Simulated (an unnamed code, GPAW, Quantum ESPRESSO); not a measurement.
# Simulated XPS, UPS and emission spectra of PtCoO2

Aim: the valence spectrum of PtCoO2 from He I to hard X-rays, and which orbitals make each feature.

Program: unnamed code, Quantum ESPRESSO 7.5 and GPAW 26.7.0. Level of theory: DFT, PBEsol, plane-wave PAW, default files, scalar-relativistic, in the first sound run; inputs show where later runs differ. Results are calculated unless marked as measured.

Most raw output is cut from this account.

## 1. Starting point

Symmetry: R-3m, No. 166, trigonal system. Conventional cell: a = 2.825 Å, b = 2.825 Å, c = 17.818 Å, α = 90.00°, β = 90.00°, γ = 120.00°. Nearest to Pt lie 2 O at 2.00 Å. Co has 6 O at 1.90 Å nearest. Nearest to O lie 3 Co at 1.90 Å and 1 Pt at 2.00 Å. Farther neighbours and most contacts between anions are not listed.

## 2. The base run

First the ground state, then the DOS by atom and shell, which the cross sections turn into spectra. The DOS is taken on a denser mesh than the density.

input.yaml reads:

```yaml
crystal:
  lattice:
    - [1.4122699173, 0.8153744169, 5.9393891094]
    - [-1.4122699173, 0.8153744169, 5.9393891094]
    - [0.0, -1.6307488338, 5.9393891094]
  atoms:
    - { symbol: Pt, position: [0.0, 0.0, 0.0] }
    - { symbol: Co, position: [0.5, 0.5, 0.5], spin: 2.0 }
    - { symbol: O, position: [0.11224403, 0.11224403, 0.11224403] }
    - { symbol: O, position: [0.88775597, 0.88775597, 0.88775597] }
magnetization:
  spin_polarized: true
kpoints:
  mp_grid: { grid: [14, 14, 14] }
  band_path:
    path:
      - [[0.0, 0.0, 0.0], [0.5, 0.5, 0.5], [0.820769, 0.179231, 0.5]]
      - [[0.5, -0.179231, 0.179231], [0.5, 0.0, 0.0], [0.0, 0.0, 0.0], [0.339615, -0.339615, 0.0]]
      - [[0.660385, 0.0, 0.339615], [0.5, 0.0, 0.5], [0.0, 0.0, 0.0]]
    npoints: 12
scf:
  occupations: { method: fermi_dirac, width: 0.05 }
  n_extra_bands: 12
hamiltonian:
  xc: pbesol
  pseudopotentials: { kind: paw }
output:
  forces: true
  stress: true
  dos:
    projected: true
    de: 0.05
    e_range: [-30, 12]
    nscf_kmesh: { grid: [24, 24, 24] }
  fatbands: true
  write_density: true
  write_potential: true
  elf: true
  volumetric_format: npy
```

Launch:

```sh
$ dft run input.yaml --threads 4 --pin off --max-ram 8192MiB --backend cpu --events-out ev --progress --plain --runs-dir out
```

Run time: 45 s. Hardware: 4 threads of Arm Neoverse V2, shared host; peak memory 1.7 GiB; 2.9 min of CPU time.

Numbers from this step:

| Item | Value |
| --- | --- |
| free energy | -18597.0070 eV |
| energy at zero smearing | -18597.0029 eV |
| smearing term TS | 0.008082 eV |
| Fermi energy | 16.55 eV |
| symmetry operations | 12 |
| pressure | -4.291 GPa |
| zero of energy | Fermi level |
| share of occupied states in no projected shell | 0.0066 of the occupied states in the window |
| DOS at the Fermi level | 0.4786 states/eV/cell |

The electronic bands at the labelled points (eV, zero at the Fermi level; # counts the bands kept):

```
     point  up #12  up #13  up #14  up #15  down #12  down #13  down #14  down #15
         Γ   -1.63   -1.63   -1.47    1.87     -1.63     -1.63     -1.47      1.87
   halfway   -1.22   -1.22   -1.05    1.67     -1.22     -1.22     -1.05      1.67
         T   -0.80   -0.77   -0.77    1.43     -0.80     -0.77     -0.77      1.43
   halfway   -1.18   -0.89   -0.77    0.67     -1.18     -0.89     -0.77      0.67
        H2   -1.27   -0.88    0.47    1.05     -1.27     -0.88      0.47      1.05
jump to H0   -1.27   -0.88    0.47    1.05     -1.27     -0.88      0.47      1.05
   halfway   -1.21   -0.80    0.66    1.06     -1.21     -0.80      0.66      1.06
         L   -0.91   -0.04    1.03    1.25     -0.91     -0.04      1.03      1.25
   halfway   -1.57   -1.07   -0.85    1.05     -1.57     -1.07     -0.85      1.05
         Γ   -1.63   -1.63   -1.47    1.87     -1.63     -1.63     -1.47      1.87
   halfway   -0.98   -0.87   -0.80    1.03     -0.98     -0.87     -0.80      1.03
        S0   -1.27   -0.86    0.45    1.08     -1.27     -0.86      0.45      1.08
jump to S2   -1.27   -0.86    0.45    1.08     -1.27     -0.86      0.45      1.08
   halfway   -1.07   -1.06    0.30    1.44     -1.07     -1.06      0.30      1.44
         F   -0.95   -0.04    0.15    1.74     -0.95     -0.04      0.15      1.74
   halfway   -1.51   -1.08   -0.83    0.56     -1.51     -1.08     -0.83      0.56
         Γ   -1.63   -1.63   -1.47    1.87     -1.63     -1.63     -1.47      1.87
```

Of the projections kept (Pt s, Pt d, Co s, Co d, O s, O p, not projected), the largest for each band there; the rest of the weight can lie on other orbitals:

```
point     up #12     up #13     up #14     up #15   down #12   down #13   down #14   down #15
    Γ  Pt d 0.51  Pt d 0.51  Co d 0.84  Co d 0.47  Pt d 0.51  Pt d 0.51  Co d 0.84  Co d 0.47
    T  Co d 0.80  Pt d 0.74  Pt d 0.74  Co d 0.56  Co d 0.80  Pt d 0.74  Pt d 0.74  Co d 0.56
   H2  Co d 0.77  Co d 0.85  Co d 0.44  Co d 0.61  Co d 0.77  Co d 0.85  Co d 0.44  Co d 0.61
   H0  Co d 0.77  Co d 0.85  Co d 0.44  Co d 0.61  Co d 0.77  Co d 0.85  Co d 0.44  Co d 0.61
    L  Co d 0.90  Pt d 1.00  Co d 0.64  Pt d 0.71  Co d 0.90  Pt d 1.00  Co d 0.64  Pt d 0.71
    Γ  Pt d 0.51  Pt d 0.51  Co d 0.84  Co d 0.47  Pt d 0.51  Pt d 0.51  Co d 0.84  Co d 0.47
```

The DOS has structure finer than the step of the table below, so its rows give means over 1 eV, whole bins alone (the curve runs from -23.1 to 11.9 eV). Peaks (eV: height): total -19.7: 7.27, -6.3: 6.23, -1.5: 7.25, -1.0: 9.65; O 2p -8.4: 2.50, -7.0: 2.07, -6.3: 3.70, -5.7: 2.16; Pt 5d -5.7: 1.74, -2.7: 2.99, -2.0: 3.43, -1.0: 1.24; Co 3d -1.8: 2.62, -1.5: 5.39, -1.0: 7.16, 1.0: 2.45; Pt 6s -20.0: 0.181, -6.3: 0.230, 4.0: 0.554, 7.6: 0.511.

* holds the states left over by the projection beside any projected weight of its own, shared among the starred shells. Table of DOS by E, zero at the Fermi level; means over each step; 7 of 9 lines; values in states/eV/cell:

```
E (eV)   total     O 2p    Pt 5d    Co 3d    Pt 6s     O 2s    Co 4s
   -22  0.0292   1.6e-4   8.5e-4   9.6e-5  0.00140   0.0180  0.00863
   -21   0.755  0.00703   0.0185  0.00430   0.0213    0.538    0.162
   -20    3.17   0.0161   0.0770    0.134   0.0648     2.78   0.0692
   -19  0.0478   1.1e-4   1.3e-4  0.00293   5.9e-5   0.0441   6.4e-5
   -18       0        0        0        0        0        0        0
   -17       0        0        0        0        0        0        0
   -16       0        0        0        0        0        0        0
   -15       0        0        0        0        0        0        0
   -14       0        0        0        0        0        0        0
   -13       0        0        0        0        0        0        0
   -12       0        0        0        0        0        0        0
   -11       0        0        0        0        0        0        0
   -10  0.0381   0.0236  0.00301  0.00389  0.00614   1.7e-4  0.00127
    -9    1.16    0.768    0.148    0.120   0.0627  0.00879   0.0505
    -8    2.37     1.64    0.286    0.283   0.0592   0.0220   0.0537
    -7    2.49     1.56    0.337    0.390    0.113   0.0255   0.0464
    -6    3.90     2.20    0.804    0.674    0.137   0.0238   0.0227
    -5    2.96     1.70    0.856    0.228    0.122   0.0181  0.00572
    -4    1.56    0.542    0.869   0.0769   0.0539  0.00299  0.00171
    -3    2.62    0.349     1.88    0.246   0.0937  0.00855  0.00889
    -2    4.03    0.218     2.20     1.50   0.0567  0.00904   0.0114
    -1    5.55    0.609    0.956     3.84   0.0686   0.0243   0.0198
     0    1.13    0.112    0.510    0.375   0.0543   0.0618   8.6e-4
     1    3.26    0.961    0.402     1.65   0.0743    0.109  0.00154
     2   0.917    0.326    0.177    0.353   0.0341  0.00430   2.3e-4
     3   0.623    0.135    0.140   0.0242    0.107   0.0506   0.0161
     4    1.09    0.291    0.226   0.0533    0.249   0.0420   0.0116
     5   0.227   0.0163   0.0161  0.00261   0.0336  0.00911   0.0189
     6   0.238   0.0129  0.00715  0.00146   0.0155   0.0121   0.0374
     7   0.363   0.0209  0.00874  0.00145    0.104   0.0175   0.0519
     8   0.800   0.0441   0.0163  0.00232    0.259   0.0265   0.0833
     9   0.957   0.0375  0.00676  0.00209   0.0724   0.0296    0.150
    10    1.04   0.0456  0.00458  0.00208   0.0339   0.0277    0.198
    11   0.861   0.0298  0.00258  0.00140   0.0173   0.0142    0.128
```

This run's widths, added to any smearing of the DOS itself: Gaussian 0.15 eV, Lorentzian 0.1 eV plus 0.08 an eV of depth. Table of intensity by binding energy, zero at the Fermi level; values in % of the maximum within 13 eV:

```
binding energy (eV)  21.2 eV  150 eV  1486.7 eV  5414.7 eV  5950 eV
                 -1     1.96   0.880       1.58       1.42     1.42
                  0     11.8    3.48       11.2       11.3     11.3
                  1     89.6    97.9       82.2       51.3     50.8
                  2     99.2    29.6       98.9       99.0     99.0
                  3     70.7    9.21       64.3       69.2     69.3
                  4     44.4    6.14       30.7       32.7     32.8
                  5     70.8    13.1       33.5       34.1     34.2
                  6     74.1    19.4       30.6       28.5     28.5
                  7     54.5    14.7       18.8       16.8     16.9
                  8     43.9    10.9       13.3       11.8     11.9
                  9     24.1    5.78       7.65       7.08     7.13
                 10     5.83    1.49       2.11       1.94     1.95
                 11     2.47   0.693       1.10      0.973    0.976
                 12        -   0.468      0.805      0.686    0.687
                 13        -   0.385      0.708      0.574    0.574
                 14        -   0.369      0.718      0.550    0.549
                 15        -   0.409      0.832      0.602    0.600
                 16        -   0.530       1.11      0.764    0.759
                 17        -   0.821       1.75       1.16     1.15
                 18        -    1.62       3.49       2.23     2.21
                 19        -    4.45       9.56       5.99     5.93
                 20        -    8.18       18.0       11.4     11.3
                 21        -    4.38       10.1       6.67     6.64
                 22        -    1.80       4.17       2.81     2.80
                 23        -   0.833       1.89       1.27     1.27
```

Maxima picked by a test of local sharpness, so broad peaks and shoulders can be missing; peaks within 0.45 eV of a curve's cut are left out. Valence peaks, by row:

```
photon energy (eV)  binding energy (eV)  height (% of the maximum within 13 eV)  main shell  its share (%)
              21.2                  5.6                                   78.45        O 2p          56.59
              21.2                  2.7                                   85.22       Pt 5d          82.17
              21.2                    2                                     100       Pt 5d          84.27
              21.2                 0.95                                   90.87       Pt 5d          41.56
               150                 19.9                                    8.29        O 2s          86.95
               150                 6.25                                   21.45       Co 3d          55.81
               150                 1.45                                   64.28       Co 3d          95.17
               150                    1                                     100       Co 3d           95.2
              1487                 19.9                                   18.13        O 2s          89.22
              1487                 5.55                                    38.7       Pt 5d          85.42
              1487                  2.7                                   77.38       Pt 5d          94.17
              1487                 1.95                                     100       Pt 5d          86.41
              1487                    1                                   83.56       Co 3d          50.08
              5415                19.95                                   11.49        O 2s          82.36
              5415                 5.55                                   39.12       Pt 5d          93.92
              5415                  2.7                                    82.7       Pt 5d          97.93
              5415                    2                                     100       Pt 5d          97.46
              5415                    1                                   51.91       Pt 5d          85.32
              5950                19.95                                   11.39        O 2s          81.83
              5950                 5.55                                   39.22       Pt 5d           93.8
              5950                  2.7                                   82.83       Pt 5d          97.91
              5950                    2                                     100       Pt 5d           97.6
              5950                    1                                   51.33       Pt 5d          86.41
```

The intensity has structure finer than the step of the table below, so its rows give means over 1 eV, whole bins alone (the curve runs from -23.1 to 1.43 eV). Peaks (eV: height): Pt L-beta5 -2.7: 100.0; Co L-alpha -1.1: 99.8; O K -6.2: 100.0, -0.9: 34.8; O K, E along x -6.2: 118, -0.9: 41.9; O K, E along y -6.2: 118, -0.9: 41.9.

Shapes are the site's partial DOS without matrix elements, which overweights lines from ligand s bands. Table of intensity by emission energy less the core level's binding energy, zero at the Fermi level; means over each step; values in % of the unpolarised maximum:

```
emission energy less the core level's binding energy (eV)  Pt L-beta5  Co L-alpha    O K  O K, E along x  O K, E along y  O K, E along z
                                                      -22        3.94       0.351  0.339           0.303           0.303           0.411
                                                      -21        4.48       0.737  0.515           0.460           0.460           0.625
                                                      -20        4.96        1.30  0.633           0.561           0.561           0.776
                                                      -19        5.38       0.976  0.532           0.471           0.471           0.655
                                                      -18        5.82       0.481  0.486           0.438           0.438           0.581
                                                      -17        6.41       0.313  0.539           0.487           0.487           0.642
                                                      -16        7.24       0.269  0.647           0.582           0.582           0.778
                                                      -15        8.41       0.274  0.815           0.725           0.725           0.996
                                                      -14        10.0       0.311   1.08           0.941           0.941            1.34
                                                      -13        12.2       0.385   1.50            1.28            1.28            1.94
                                                      -12        15.3       0.520   2.29            1.88            1.88            3.12
                                                      -11        19.6       0.804   4.11            3.12            3.12            6.10
                                                      -10        25.6        1.63   10.8            6.83            6.83            18.9
                                                       -9        33.6        4.31   39.5            24.8            24.8            68.9
                                                       -8        43.6        8.01   69.6            57.8            57.8            93.3
                                                       -7        55.3        12.6   83.1            88.8            88.8            71.8
                                                       -6        68.1        14.7   96.7             110             110            70.2
                                                       -5        80.9        9.05   80.8            87.1            87.1            68.1
                                                       -4        92.3        6.75   37.6            41.9            41.9            29.1
                                                       -3        99.1        13.0   21.5            25.9            25.9            12.6
                                                       -2        96.4        47.7   17.1            20.3            20.3            10.6
                                                       -1        83.0        84.3   28.0            33.1            33.1            17.7
                                                        0        64.3        17.3   5.95            6.63            6.63            4.55
```

ELF in the ac plane of the conventional cell at fractional y = 0.000, with atoms of Pt and Co and O within 0.2 Å of it. It is the smooth field of the valence electrons, not physical close to the nuclei.

Ten even steps from '0' (0.02) to '9' (0.80), each cell a mean:
```
66664322334666
66542100113456
67996310137997
66642112113566
00012233321100
00013566642100
00111222221110
22233445443322
22233444433222
00011223221100
21123567652112
98632223222369
87422344322357
11113566643111
00111222221110
22233444443322
22233444443322
00011223221100
00013567653100
11111222221111
77763211124777
78986310137997
55432111123445
77764333335677
```
Columns run along a (2.8 Å), rows up along c (17.8 Å), edges of the conventional cell, whose origin can differ from the input's. Atoms in or near the plane, at fractional coordinates: Pt at (0.00, 0.00), Co at (0.00, 0.50), O at (0.00, 0.11), O at (0.00, 0.89).

Valence density in the ac plane of the conventional cell at fractional y = 0.000, with atoms of Pt and Co and O within 0.2 Å of it. It is the smooth field of the valence electrons, not physical close to the nuclei.

Values in e/Å³, 24 rows by 14 columns, each cell a mean:
```
 7  6  5  3  1  1  0  0  0  1  1  3  5  6
 2  1  1  1  0  0  0  0  0  0  0  1  1  1
 6  5  3  2  1  0  0  0  0  0  1  2  4  6
 2  2  1  1  1  1  1  1  1  1  1  1  1  2
 0  0  0  0  0  1  1  1  1  1  0  0  0  0
 0  0  0  0  0  0  1  1  1  0  0  0  0  0
 0  0  0  0  0  0  0  0  0  0  0  0  0  0
 0  0  0  0  1  1  1  1  1  1  1  0  0  0
 0  0  0  0  1  1  1  1  1  1  1  0  0  0
 0  0  0  0  0  0  0  0  0  0  0  0  0  0
 1  1  0  0  0  0  1  1  1  0  0  0  0  1
28 18  7  2  1  0  0  0  0  0  1  3  9 21
16 11  5  2  1  0  0  0  0  0  1  2  6 12
 0  0  0  0  0  0  0  1  0  0  0  0  0  0
 0  0  0  0  0  0  0  0  0  0  0  0  0  0
 0  0  0  0  1  1  1  1  1  1  1  0  0  0
 0  0  0  0  1  1  1  1  1  1  0  0  0  0
 0  0  0  0  0  0  0  0  0  0  0  0  0  0
 0  0  0  0  0  0  1  1  1  0  0  0  0  0
 0  0  0  0  0  1  1  1  1  1  0  0  0  0
 3  3  2  1  1  0  1  1  1  0  1  1  2  3
 6  5  3  1  1  0  0  0  0  0  1  2  3  5
 1  1  1  1  0  0  0  0  0  0  0  1  1  1
 9  8  6  3  1  1  0  0  0  1  2  4  7  8
```
Columns run along a (2.8 Å), rows up along c (17.8 Å), edges of the conventional cell, whose origin can differ from the input's. Atoms in or near the plane, at fractional coordinates: Pt at (0.00, 0.00), Co at (0.00, 0.50), O at (0.00, 0.11), O at (0.00, 0.89).

Electrostatic potential energy in the ac plane of the conventional cell at fractional y = 0.000, with atoms of Pt and Co and O within 0.2 Å of it. With pseudopotentials it is smooth inside the atoms' cores, unlike the true potential.

Ten even steps from '0' (-45 eV) to '9' (20 eV), each cell a mean:
```
00146899986310
66799999999876
12369999998631
67788877788876
99999877889999
99999999999999
99999999999999
99998765678999
99998776778999
99999999999999
88899999999988
00247899986310
12357999987532
99999999999999
99999999999999
99998765678999
99998776778999
99999999999999
99999999999999
99998877788999
45688888888765
12479999999642
56789999999876
00026899985100
```
Columns run along a (2.8 Å; values clipped at the 3rd and 97th percentile), rows up along c (17.8 Å), edges of the conventional cell, whose origin can differ from the input's. Atoms in or near the plane, at fractional coordinates: Pt at (0.00, 0.00), Co at (0.00, 0.50), O at (0.00, 0.11), O at (0.00, 0.89).

Recipe: projected DOS times atomic cross section and asymmetry factor (unpolarised light, 54.7° from the beam), occupied states only, Fermi edge at 77 K, a Lorentzian width of 0.1 eV growing by 0.08 eV per eV of binding energy, and a resolution of 0.15 eV. Curves are cut 10 eV under the photon energy, above any shell that the free atom's threshold puts out of reach, or at the lower edge of the window: 11.2 eV at 21.2 eV, 23.1 eV at 150 eV, 23.1 eV at 1486.7 eV, 23.1 eV at 5414.7 eV and 23.1 eV at 5950 eV. A star in tables and legends marks shells that hold the states left over by the projection (0.7 % of the filled ones), a stand-in for orbitals that the files don't project on. Matrix elements of the solid and inelastic losses aren't modelled, nor non-dipole terms, which matter above 3 keV.

How the area divides among the shells (%):

```
shell  21.2 eV  150 eV  1486.7 eV  5414.7 eV  5950 eV
Pt 6s      0.1     0.1        0.9        2.3      2.6
Pt 5d     49.8     4.2       70.3       86.3     86.5
Co 3d      8.2    65.3       14.2        2.3      2.0
 O 2s      0.0    10.6       11.8        7.6      7.5
 O 2p     41.8    19.7        2.2        0.4      0.4
```

At this lattice the functional leaves a pressure of -4.3 GPa, which narrows the bands against the functional's own equilibrium. The starting moments died away, so the state found is non-magnetic. At the Fermi level the DOS is 0.48 states/eV a cell, and on the broadened curves Pt 5d holds 67 % of the total there.

[end of part 1 of 3]

[Logs are printed without paths, hosts, clocks, repeated set-up lines and the standing remarks that a program may print on its own settings, such as how far it seeks lower states.]

[Hosts, paths, dates, database ids (printed as entryN), source tags and the programs' standing remarks are cut or masked in the printed files.]

[Maps of the electrostatic potential energy from the unnamed code leave out the sawtooth potential of an applied field or a dipole correction, so their vacuum need not be flat; work functions include it.]

[Peak lists hold at most the 14 tallest peaks of each spectrum; further lines can be left out.]
